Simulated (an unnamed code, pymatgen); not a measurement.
# What does ZnSi₃Pt look like in a diffractometer?

```cif
data_sample
_cell_length_a 3.85458
_cell_length_b 3.85458
_cell_length_c 10.74992
_cell_angle_alpha 90.0000
_cell_angle_beta 90.0000
_cell_angle_gamma 90.0000
_space_group_name_H-M_alt 'I4mm'
_space_group_IT_number 107
loop_
_space_group_symop_operation_xyz
  'x,y,z'
  '-y,x,z'
  '-x,-y,z'
  'y,-x,z'
  '-x,y,z'
  'y,x,z'
  'x,-y,z'
  '-y,-x,z'
  'x+1/2,y+1/2,z+1/2'
  '-y+1/2,x+1/2,z+1/2'
  '-x+1/2,-y+1/2,z+1/2'
  'y+1/2,-x+1/2,z+1/2'
  '-x+1/2,y+1/2,z+1/2'
  'y+1/2,x+1/2,z+1/2'
  'x+1/2,-y+1/2,z+1/2'
  '-y+1/2,-x+1/2,z+1/2'
loop_
_atom_site_label
_atom_site_type_symbol
_atom_site_fract_x
_atom_site_fract_y
_atom_site_fract_z
_atom_site_occupancy
  Pt1 Pt 0.500000 0.500000 0.12134 1
  Zn1 Zn 0.000000 0.000000 0.03585 1
  Si1 Si 0.500000 0.000000 0.26105 1
  Si2 Si 0.000000 0.000000 0.40142 1
```

A made-up structure: cell and coordinates come from a r2SCAN relaxation of a made-up starting structure.

Give the powder pattern for neutrons of λ = 1.5402 Å, 2θ from 0° to 90° (lines of intensity 1 or more; isotropic B of 0.22 Å² (Pt), 0.4 Å² (Zn) and 0.52 Å² (Si)).

```tsv
2θ (°)	d (Å)	I	hkl
16.475	5.3750	19.4	002
24.508	3.6284	22.3	101
32.824	2.7256	24.9	110
33.303	2.6875	2.7	004
34.127	2.6244	52.6	103
36.938	2.4309	100.0	112
47.103	1.9273	77.8	200
47.459	1.9137	59.8	114
48.427	1.8777	63.4	105
50.236	1.8142	9.5	202
50.913	1.7917	6.6	006
53.802	1.7021	10.6	211
58.905	1.5662	3.9	204
59.438	1.5534	38.9	213
61.911	1.4972	2.2	116
65.340	1.4266	13.3	107
68.817	1.3628	41.0	220
69.864	1.3449	69.3	215
69.934	1.3437	10.6	008
71.319	1.3210	5.6	222
71.870	1.3122	14.9	206
74.261	1.2758	3.3	301
78.364	1.2189	11.7	310
78.631	1.2155	2.5	224
79.097	1.2095	12.7	303
79.429	1.2052	1.5	118
80.756	1.1887	53.7	312
84.381	1.1467	19.0	217
84.906	1.1409	16.1	109
87.853	1.1101	46.3	314
88.572	1.1029	25.5	305
88.637	1.1023	31.0	208
```

The strongest lines are 112 at 36.94°, 200 at 47.10° and 215 at 69.86°. These are simulated lines (pymatgen; kinematic powder neutron diffraction, constant wavelength, bound coherent scattering lengths of natural elements, Lorentz factor 1/(sin² θ cos θ), nuclear scattering alone).

Intensity goes as |F|² × multiplicity × Lorentz factor, with F = Σ b exp(−B s²) × Σ exp 2πi(hx + ky + lz) over the elements, s = sin θ/λ (b in fm):

| hkl | s (Å⁻¹) | Pt: b·T × phase sum | Zn: b·T × phase sum | Si: b·T × phase sum | abs F | m | L | I |
| --- | --- | --- | --- | --- | --- | --- | --- | --- |
| 112 | 0.206 | 9.51 × (0.09+2.00i) | 5.58 × (1.80+0.87i) | 4.06 × (4.61-1.34i) | 34.9 | 8 | 10.5 | 100.0 |
| 213 | 0.322 | 9.38 × (1.31-1.51i) | 5.45 × (1.56+1.25i) | 3.93 × (0.57+1.92i) | 23.1 | 16 | 4.7 | 38.9 |
| 105 | 0.266 | 9.45 × (1.57+1.24i) | 5.52 × (0.86+1.81i) | 4.00 × (2.00+0.09i) | 35.3 | 8 | 6.5 | 63.4 |

For 112, |F| is 64 % of what all atoms in phase would give; for 213 it is 43 %.

Wall times of the underlying runs (ZnSi3Pt), all on 4 threads of Arm Neoverse V2, shared host:

| program | run | level | atoms | k-mesh | cutoff | wall time |
| --- | --- | --- | --- | --- | --- | --- |
| pymatgen | neutron powder pattern | – | – | – | – | 1.1 s |
| unnamed code | cell relaxation | r2SCAN | 5 | 10×10×10 | 500 eV | 2.1 min |

[Logs are printed without paths, hosts, clocks, repeated set-up lines and the standing remarks that a program may print on its own settings, such as how far it seeks lower states.]

[A formula made up here can match a known compound.]
